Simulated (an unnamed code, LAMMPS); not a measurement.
# Glassy NaFeSi2O6 (120 atoms) in motion, part 2 of 2

How do the atoms of glassy NaFeSi2O6 (120 atoms) move, and what local order do they keep?

unnamed code; Kohn-Sham DFT, PBE, PAW (set soft_2), plane waves.

The cell: 12 Fe, 12 Na, 72 O and 24 Si. The quench rate of 10 K/ps is many orders above laboratory rates. The starting topology of bonds comes from the classical model. Without a Hubbard term or exact exchange, open shells on Fe are likely too delocalised. The Brillouin zone is sampled at Γ only, in a cell whose shortest periodic width is 12 Å.

So far, density (g/cm³): step 5 (structure statistics late in the run) 2.76.

**6. Single point at the last frame**

The last frame is solved again with fuller output, to read the electronic structure of a thermally displaced geometry.

Contents of input.yaml:

```yaml
crystal:
  lattice:
    - [11.8563, 0.0, 0.0]
    - [0.0, 11.8563, 0.0]
    - [0.0, 0.0, 11.8563]
  atoms:
    - { symbol: Fe, position: [0.11732, 0.21424, 0.26914], spin: 5.0 }
    - { symbol: Fe, position: [0.38485, 0.27605, 0.33664], spin: -5.0 }
    - { symbol: Fe, position: [0.35076, 0.14792, 0.90238], spin: 5.0 }
    - { symbol: Fe, position: [0.15889, 0.75947, 0.14631], spin: -5.0 }
    - { symbol: Fe, position: [0.10447, 0.03656, 0.0656], spin: -5.0 }
    - { symbol: Fe, position: [0.20761, 0.15253, 0.69749], spin: 5.0 }
    - { symbol: Fe, position: [0.88013, 0.87102, 0.17514], spin: 5.0 }
    - { symbol: Fe, position: [0.66739, 0.85562, 0.84906], spin: -5.0 }
    - { symbol: Fe, position: [0.43565, 0.88983, 0.95466], spin: -5.0 }
    - { symbol: Fe, position: [0.61694, 0.12942, 0.31491], spin: -5.0 }
    - { symbol: Fe, position: [0.54255, 0.61964, 0.46781], spin: 5.0 }
    - { symbol: Fe, position: [0.58566, 0.89332, 0.15227], spin: -5.0 }
    - { symbol: Na, position: [0.86347, 0.25069, 0.13193] }
    - { symbol: Na, position: [0.71836, 0.89374, 0.45386] }
    - { symbol: Na, position: [0.35161, 0.54142, 0.30524] }
    - { symbol: Na, position: [0.90693, 0.9674, 0.94328] }
    - { symbol: Na, position: [0.06613, 0.44672, 0.74] }
    - { symbol: Na, position: [0.77753, 0.65655, 0.66005] }
    - { symbol: Na, position: [0.1025, 0.96087, 0.32169] }
    - { symbol: Na, position: [0.82032, 0.34242, 0.79484] }
    - { symbol: Na, position: [0.52556, 0.47645, 0.68907] }
    - { symbol: Na, position: [0.16429, 0.1177, 0.48191] }
    - { symbol: Na, position: [0.17566, 0.7981, 0.61043] }
    - { symbol: Na, position: [0.03212, 0.49459, 0.0773] }
    - { symbol: O, position: [0.64209, 0.23379, 0.99784] }
    - { symbol: O, position: [0.2055, 0.20804, 0.87847] }
    - { symbol: O, position: [0.16211, 0.47297, 0.49214] }
    - { symbol: O, position: [0.13063, 0.80991, 0.84305] }
    - { symbol: O, position: [0.56843, 0.27172, 0.3682] }
    - { symbol: O, position: [0.80265, 0.59333, 0.99903] }
    - { symbol: O, position: [0.84498, 0.11512, 0.74163] }
    - { symbol: O, position: [0.25021, 0.19954, 0.35999] }
    - { symbol: O, position: [0.63103, 0.05485, 0.12955] }
    - { symbol: O, position: [0.26335, 0.76049, 0.26707] }
    - { symbol: O, position: [0.66068, 0.43222, 0.06646] }
    - { symbol: O, position: [0.55292, 0.28765, 0.60725] }
    - { symbol: O, position: [0.37482, 0.7394, 0.01079] }
    - { symbol: O, position: [0.39588, 0.95872, 0.10992] }
    - { symbol: O, position: [0.40853, 0.68935, 0.40705] }
    - { symbol: O, position: [0.35029, 0.91155, 0.4056] }
    - { symbol: O, position: [0.56203, 0.46448, 0.4707] }
    - { symbol: O, position: [0.01694, 0.78052, 0.23522] }
    - { symbol: O, position: [0.86553, 0.50064, 0.63928] }
    - { symbol: O, position: [0.72678, 0.93266, 0.72418] }
    - { symbol: O, position: [0.07463, 0.59157, 0.30968] }
    - { symbol: O, position: [0.07941, 0.02584, 0.90781] }
    - { symbol: O, position: [0.29633, 0.97086, 0.91159] }
    - { symbol: O, position: [0.99748, 0.1371, 0.36037] }
    - { symbol: O, position: [0.30208, 0.48592, 0.66648] }
    - { symbol: O, position: [0.48439, 0.79423, 0.23893] }
    - { symbol: O, position: [0.43622, 0.15044, 0.2514] }
    - { symbol: O, position: [0.60516, 0.10432, 0.69946] }
    - { symbol: O, position: [0.20494, 0.97235, 0.71356] }
    - { symbol: O, position: [0.90827, 0.28453, 0.61364] }
    - { symbol: O, position: [0.87342, 0.94896, 0.33088] }
    - { symbol: O, position: [0.35497, 0.38173, 0.46838] }
    - { symbol: O, position: [0.41066, 0.07643, 0.55297] }
    - { symbol: O, position: [0.94477, 0.41471, 0.4404] }
    - { symbol: O, position: [0.23024, 0.37064, 0.02273] }
    - { symbol: O, position: [0.38229, 0.53037, 0.07679] }
    - { symbol: O, position: [0.77358, 0.7416, 0.82811] }
    - { symbol: O, position: [0.49548, 0.05867, 0.93836] }
    - { symbol: O, position: [0.57382, 0.98292, 0.38406] }
    - { symbol: O, position: [0.95325, 0.00388, 0.13245] }
    - { symbol: O, position: [0.77421, 0.16784, 0.33563] }
    - { symbol: O, position: [0.67108, 0.6977, 0.40016] }
    - { symbol: O, position: [0.09394, 0.19303, 0.0767] }
    - { symbol: O, position: [0.48845, 0.88021, 0.57392] }
    - { symbol: O, position: [0.61824, 0.40557, 0.83598] }
    - { symbol: O, position: [0.51617, 0.82074, 0.79362] }
    - { symbol: O, position: [0.96885, 0.66635, 0.87175] }
    - { symbol: O, position: [0.5707, 0.6627, 0.61922] }
    - { symbol: O, position: [0.09698, 0.3786, 0.28565] }
    - { symbol: O, position: [0.03419, 0.35833, 0.92513] }
    - { symbol: O, position: [0.87291, 0.79347, 0.03259] }
    - { symbol: O, position: [0.20397, 0.30048, 0.63034] }
    - { symbol: O, position: [0.74713, 0.35436, 0.49361] }
    - { symbol: O, position: [0.21226, 0.08104, 0.1804] }
    [... 36 atom lines left out ...]
    - { symbol: Si, position: [0.60745, 0.33545, 0.48899] }
    - { symbol: Si, position: [0.26193, 0.40763, 0.56109] }
    - { symbol: Si, position: [0.66821, 0.56883, 0.06129] }
    - { symbol: Si, position: [0.99662, 0.69332, 0.35717] }
    - { symbol: Si, position: [0.37503, 0.79252, 0.32653] }
    - { symbol: Si, position: [0.91492, 0.14796, 0.61633] }
magnetization:
  spin_polarized: true
kpoints:
  mp_grid: { grid: [1, 1, 1] }
hamiltonian:
  xc: pbe
scf:
  occupations: { method: gaussian, width: 0.025 }
  lower_state_search: "off"
output:
  forces: true
  stress: true
  populations: true
  dos:
    method: { smearing: { sigma: 0.15 } }
    de: 0.1
    projected: { site_lists: { Fe: [Fe], Na: [Na], O: [O], Si: [Si] } }
  eigenvalues: true
  write_density: true
  write_potential: true
  volumetric_format: npy
```

The run is started by

```sh
> dft run input.yaml --threads 16 --pin off --max-ram 31232MiB --backend cpu --events-out ev --progress --plain --runs-dir out
```

Elapsed: 3.7 min, on 16 threads of Arm Neoverse V2, shared host; peak memory 5.7 GiB; 56 min of CPU time.

The run gave:

```yaml
free_energy: -127788.2222 eV
free_energy_per_atom: -1064.9019 eV/atom
scf_cycles: 91
pressure: -1.464 GPa
r_m_s_force_component: 1.186 eV/Å
longest_force: 5.131 eV/Å
fermi_energy: 5.065 eV
levels_partly_filled_by_over_2_per_cent: 3
total_moment: -9.022 μB
absolute_moment: 54.54 μB
spilling_of_the_projection: 0.008924
```

Neighbours are counted within 2.16 Å (O-Si), 2.62 Å (O-Fe), 2.93 Å (O-Na), the cutoffs taken from the dynamics.

Length of the force by element and coordination:

```
element  coordination  atoms  mean length of the force (eV/Å)  spread  least   most
     Fe           all     12                             1.36   0.436  0.590   2.40
     Fe             4      2                             1.31   0.326  0.980   1.63
     Fe             5      9                             1.34   0.469  0.590   2.40
     Fe             6      1                             1.64       0   1.64   1.64
     Na           all     12                            0.564   0.278  0.194   1.25
     Na             2      1                             0.45       0   0.45   0.45
     Na             3      1                            0.194       0  0.194  0.194
     Na             4      6                            0.559   0.316  0.285   1.25
     Na             5      3                            0.720   0.186  0.579  0.982
     Na             6      1                            0.605       0  0.605  0.605
      O           all     72                             1.78   0.812  0.486   4.03
      O             2     22                             1.94   0.813  0.843   4.03
      O             3     39                             1.78   0.826  0.486   3.88
      O             4     11                             1.50   0.666  0.790   2.53
     Si           all     24                             2.73   0.933   1.27   5.13
```

Löwdin charges by element and coordination (they lack the spilled electrons, 0.062 e an atom on average):

| element | coordination | atoms | mean charge (e) | spread | least | most |
| --- | --- | --- | --- | --- | --- | --- |
| Fe | all | 12 | 1.46 | 0.051 | 1.33 | 1.54 |
| Fe | 4 | 2 | 1.48 | 5.0e-4 | 1.48 | 1.48 |
| Fe | 5 | 9 | 1.44 | 0.0492 | 1.33 | 1.49 |
| Fe | 6 | 1 | 1.54 | 0 | 1.54 | 1.54 |
| Na | all | 12 | 0.806 | 0.0188 | 0.766 | 0.833 |
| Na | 2 | 1 | 0.833 | 0 | 0.833 | 0.833 |
| Na | 3 | 1 | 0.815 | 0 | 0.815 | 0.815 |
| Na | 4 | 6 | 0.804 | 0.0207 | 0.766 | 0.819 |
| Na | 5 | 3 | 0.798 | 0.014 | 0.779 | 0.811 |
| Na | 6 | 1 | 0.800 | 0 | 0.800 | 0.800 |
| O | all | 72 | -0.829 | 0.0494 | -0.961 | -0.643 |
| O | 2 | 22 | -0.793 | 0.043 | -0.904 | -0.643 |
| O | 3 | 39 | -0.842 | 0.0415 | -0.949 | -0.777 |
| O | 4 | 11 | -0.858 | 0.0468 | -0.961 | -0.794 |
| Si | all | 24 | 1.66 | 0.0342 | 1.59 | 1.74 |

Magnetic moments by element and coordination:

```csv
element,coordination,atoms,mean moment (μB),spread,least,most
Fe,all,12,-0.539,3.42,-3.74,3.54
Fe,4,2,0.0359,3.50,-3.47,3.54
Fe,5,9,-0.310,3.41,-3.57,3.52
Fe,6,1,-3.74,0,-3.74,-3.74
Na,all,12,-1.0e-4,4.0e-4,-0.001,5.0e-4
Na,2,1,-0.001,0,-0.001,-0.001
Na,3,1,-3.0e-4,0,-3.0e-4,-3.0e-4
Na,4,6,0,4.0e-4,-8.0e-4,5.0e-4
Na,5,3,1.0e-4,1.0e-4,-1.0e-4,3.0e-4
Na,6,1,1.0e-4,0,1.0e-4,1.0e-4
O,all,72,-0.0175,0.109,-0.429,0.219
O,2,22,-0.0333,0.0973,-0.353,0.138
O,3,39,-0.0233,0.121,-0.429,0.219
O,4,11,0.0347,0.0637,-0.0545,0.133
Si,all,24,-3.0e-4,0.0025,-0.005,0.0052
```

Density of states as counts of states in windows of 1 eV (from the Fermi level), total and the larger projections:

```
from (eV)  to (eV)  total up  total down   O p  Fe d  Si p   O s
      -18      -17      12.3        11.1   0.3   0.4   2.2  19.4
      -17      -16       0.0         0.0   0.0   0.0   0.0   0.1
      -16      -12       0.0         0.0   0.0   0.0   0.0   0.0
      -12      -11       0.4         0.4   0.5   0.0   0.0   0.0
      -11      -10       4.1         4.1   5.4   0.0   0.4   0.4
      -10       -9       6.5         6.5   8.7   0.1   1.0   0.7
       -9       -8       8.0         8.2  11.3   0.5   1.6   0.8
       -8       -7      12.3        12.7  17.7   1.8   3.3   0.6
       -7       -6      22.2        25.5  32.6   6.7   5.1   1.1
       -6       -5      35.7        36.1  49.1  14.1   4.3   1.9
       -5       -4      41.4        41.7  61.7  14.5   2.7   1.6
       -4       -3      44.7        43.9  70.9  12.2   1.9   1.2
       -3       -2      35.9        38.1  59.9  10.6   1.1   0.8
       -2       -1      26.4        28.3  44.3   8.0   0.8   0.5
       -1        0       4.3         4.8   4.7   3.8   0.1   0.2
        0        1      19.9        17.7   6.3  30.0   0.3   0.3
        1        2      10.5         5.4   3.6  11.0   0.2   0.5
        2        3       5.1         3.8   1.9   4.0   0.2   0.7
        3        4       3.6         3.9   1.0   0.1   0.6   0.9
        4        5       9.1         8.5   2.2   0.1   2.7   2.1
```

Between -26 and -18 eV lie 192 more states.

The stored curve holds about 708 of the 828 electrons; the rest, give or take the few that broadening carries across the Fermi level, lie in deeper levels below its range.

The levels nearest the highest filled one (over half full), pooled over k-points and spins:

```
level less the highest filled one (eV)  occupation
                                -0.668           1
                                -0.622           1
                                -0.620           1
                                -0.570           1
                                -0.349           1
                                     0       0.511
                                0.0081       0.334
                                0.0185       0.153
                                0.0519       0.002
                                 0.146           0
                                 0.189           0
                                 0.221           0
```

Spin density in the bc plane at fractional x = 0.359, with atoms of Fe and Na and O and Si within 0.2 Å of it.

Ten even steps from '0' (-4.0 e/Å³) to '9' (5.6 e/Å³), each cell a mean:
```
444444444444444444444444444443444
444478544444444444444444444444444
444589544444444444444444444444444
444445444444444444444444444444444
444444444444444444444444444444444
444444444444444444444444444444444
444444444444444444444444444444444
444444444444444444444444444444444
444444444444444444444444444444444
444444444444444444444444444444444
444444444444444444444444444444444
444444444444444444444444444444444
444444444444444444444444444444444
444444444444444444444444444444444
444444433334444444444444444444444
444444431023444444444444444444444
444444432133444444444444444444444
444444444344444444444444444444444
444444444443344444444444444444444
444444444444444444444444444444444
444444444444444444444444444444444
444444444444444444444444444444444
444444444444444444444444444444444
444444444444444444444444334444444
```
Columns run along b (11.9 Å), rows up along c (11.9 Å). Atoms in or near the plane, at fractional coordinates: Fe at (0.15, 0.90), Na at (0.54, 0.31), O at (0.74, 0.01), O at (0.91, 0.41), O at (0.38, 0.47), O at (0.17, 0.06), O at (0.72, 0.69), Si at (0.08, 0.16), Si at (0.38, 0.07), Si at (0.79, 0.33).

Electrostatic potential energy in the bc plane at fractional x = 0.359, with atoms of Fe and Na and O and Si within 0.2 Å of it. With pseudopotentials it is smooth inside the atoms' cores, unlike the true potential.

Ten even steps from '0' (-46 eV) to '9' (11 eV), each cell a mean:
```
998755689998889999877786458877789
997300268999999999988899999877788
997200158999999999878999999988888
998633589999999998558999999999999
999988899999999998656789999999999
999974379999999987422588999999999
999973269999999987533652269999999
999998799999999878877840049999999
999999999999999888999986689999999
998899999999888999999999999999999
986699999999888999999999999999999
888899999997447999999999999999988
899999999993015999999999999998778
999999998886348999999977888872138
999999874347899998889966754552138
999999840005899873368988400156789
999999852126899840038998510158999
998899987677789874368999765689999
865578999962149998889999999999999
720027999972158999999999999999998
620027899986457888899999999999854
764453479861003742379999999999744
998840159861002752378997569999988
999974589986446888777883027988899
```
Columns run along b (11.9 Å; values clipped at the 3rd and 97th percentile), rows up along c (11.9 Å). Atoms in or near the plane, at fractional coordinates: Fe at (0.15, 0.90), Na at (0.54, 0.31), O at (0.74, 0.01), O at (0.91, 0.41), O at (0.38, 0.47), O at (0.17, 0.06), O at (0.72, 0.69), Si at (0.08, 0.16), Si at (0.38, 0.07), Si at (0.79, 0.33).

Mean Löwdin charges: Fe +1.46, Na +0.81, O -0.83, Si +1.66 e (they miss 0.89 % of the electrons, so they add up to more than the cell's charge). The cell holds a total moment of -9.02 μB, from site moments of up to 3.7 μB that point both ways; no search proves this magnetic order the lowest. Within 0.4 eV of the Fermi level the largest share is Fe d (80 % of the projected weight).

The surroundings of O85, picked at random, nearest first, numbered as they follow in the input and with coordinates relative to it.

| atom | x | y | z | distance (Å) | bonds | Löwdin charge (e) | moment (μB) | Fx | Fy | Fz (eV/Å) |
| --- | --- | --- | --- | --- | --- | --- | --- | --- | --- | --- |
| O85 | 0.00 | 0.00 | 0.00 | 0.00 | 3 | -0.89 | -0.09 | 0.66 | 0.59 | 3.18 |
| Si106 | -0.28 | 0.46 | -1.47 | 1.57 | 4 | 1.72 | 0.00 | -2.01 | -1.48 | 0.84 |
| Fe4 | 0.32 | 1.30 | 1.60 | 2.08 | 4 | 1.48 | -3.47 | -0.46 | -0.16 | -0.85 |
| Na24 | -1.18 | -1.84 | 0.78 | 2.32 | 4 | 0.82 | 0.00 | 0.19 | 0.39 | -0.10 |
| O71 | -1.93 | 0.20 | -1.66 | 2.55 | 2 | -0.81 | -0.01 | 1.56 | -0.38 | -0.96 |
| O93 | 0.60 | -0.55 | -2.42 | 2.55 | 3 | -0.81 | 0.00 | 1.11 | -0.56 | -1.80 |
| O28 | -0.01 | 1.90 | -2.00 | 2.76 | 3 | -0.81 | 0.00 | 1.21 | 3.56 | -0.96 |
| O83 | 0.03 | 2.87 | 0.66 | 2.95 | 2 | -0.64 | -0.35 | 0.58 | -0.74 | 0.72 |
| O37 | 2.88 | 1.06 | -0.01 | 3.07 | 2 | -0.82 | -0.17 | 1.47 | -0.89 | -1.57 |
| O42 | -1.36 | 1.55 | 2.65 | 3.36 | 4 | -0.84 | -0.03 | 0.46 | 0.33 | 0.55 |
| O60 | 2.97 | -1.42 | 0.77 | 3.38 | 3 | -0.79 | -0.01 | -0.19 | -2.29 | 0.38 |

The column of bonds counts only the pairs O-Si within 2.16 Å, O-Fe within 2.62 Å, O-Na within 2.93 Å; other neighbours, such as metal atoms beside each other in a compound, aren't counted, and periodic images can show an atom twice.

**7. Outcome**

| Quantity | Value |
| --- | --- |
| mean temperature, second half | 790 K |
| temperature swing, second half | 35.6 K |
| mean pressure, second half | -0.4259 GPa |
| slope of the conserved energy against time, by least squares | 0.0437 meV/atom/ps |
| free energy per atom | -1064.9019 eV/atom |
| pressure | -1.464 GPa |
| r.m.s. force component | 1.186 eV/Å |
| wall time of the 3 DFT runs | 58 min |

In words: Over the second half of 110 fs the temperature averages 790 K with swings of 36 K r.m.s. The conserved energy stays within 0.11 meV/atom, peak to peak. The count of bonds goes from 208 in the first frame to 205 in the last, by one set of cutoffs: 13 pairs passed out of them and 10 came within. The run spans 0.11 ps, too short for its means to be equilibrium values. With the cutoffs above, 75 % of Fe atoms have 5, 50 % of Na atoms have 4, 54 % of O atoms have 3 and all Si atoms have 4 bonded neighbours. Counting bonds to Si alone, not to Fe, 39 % of the oxygens join two of these atoms and 56 % one; 6 % join none. 3 levels are partly filled, by over 2 % (at Γ alone): no clear gap opens at this level. Levels of broken or missing bonds inside a gap of the host would look the same.

The cell holds a total moment of -9.02 μB, from site moments of up to 3.7 μB that point both ways; no search proves this magnetic order the lowest.

**Limits.** In the spin-polarised runs the search for a state of lower energy was switched off. The starting topology of bonds comes from the classical model; in DFT 13 of its 208 bonded pairs passed out of the cutoffs and 10 came within them. The run was spin polarised, started with 5 moments up and 7 down in a pattern of our own, ending at -9.0 μB in the cell; that starting order needn't be the real material's, and it bears on forces, charges and levels. The stress is far from hydrostatic: its diagonal is -2.8, 0.3, -1.9 GPa, compression counted positive. The pressure of a single frame lacks the kinetic term, about 0.79 GPa here.

[Logs are printed without paths, hosts, clocks, repeated set-up lines and the standing remarks that a program may print on its own settings, such as how far it seeks lower states.]

[Hosts, paths, dates, database ids (printed as entryN), source tags and the programs' standing remarks are cut or masked in the printed files.]
